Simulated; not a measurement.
## Fe(100) / 5.0 Å vacuum / Al(100): current against voltage

The cell holds 29 atoms: 17 Fe and 12 Al. Its edges and angles: a = 2.866 Å, b = 2.866 Å, c = 64.131 Å, α = 90.0°, β = 90.0°, γ = 90.0°. It derives from Fe and Al. Regions: left lead, 17 atoms (17 Fe); right lead, 12 atoms (12 Al). Vacuum lies along c.

```
method                    : plane-wave DFT, PBE, PAW files, collinear spin; density and current solved under bias between two reservoirs (Landauer), atoms on ideal sites (and 1 further level or step)
program                   : unnamed code
settings of one run       : cutoff 420 eV, 7×7×1 k-mesh, Fermi-Dirac occupations, smearing width 0.1 eV, left face Fe(100), right face Al(100), gap 5 A, plane to plane, starting moments on Fe, summing to 51 μB
cost                      : 2 runs, 52 min in all on 4 threads of Arm Neoverse V1, shared host (the runs of this entry)
notes                     : The run is spin-polarised, with a total moment of 40.28 μB a cell (absolute 42.30). The program’s warnings: xc potential rough in thin density. One magnetic start was tried, and the two spins conduct in parallel without mixing.
conductance at 0 V        : 3.7e13 S/m²
current density at -1.6 V : -7.48e13 A/m²
current density at -0.8 V : -4.12e13 A/m²
current density at 0.8 V  : 3.40e13 A/m²
current density at 1.6 V  : 6.16e13 A/m²
voltage drop at 1.6 V     : 1.55 V
```

The junction passes 6.2e13 A/m² at 1.6 V and has a conductance of 3.7e13 S/m² at 0 V. With 0.040 G0 per surface cell the junction is in the tunnelling regime.

[Logs are printed without paths, hosts, clocks, repeated set-up lines and the standing remarks that a program may print on its own settings, such as how far it seeks lower states.]

[Hosts, paths, dates, database ids (printed as entryN), source tags and the programs' standing remarks are cut or masked in the printed files.]
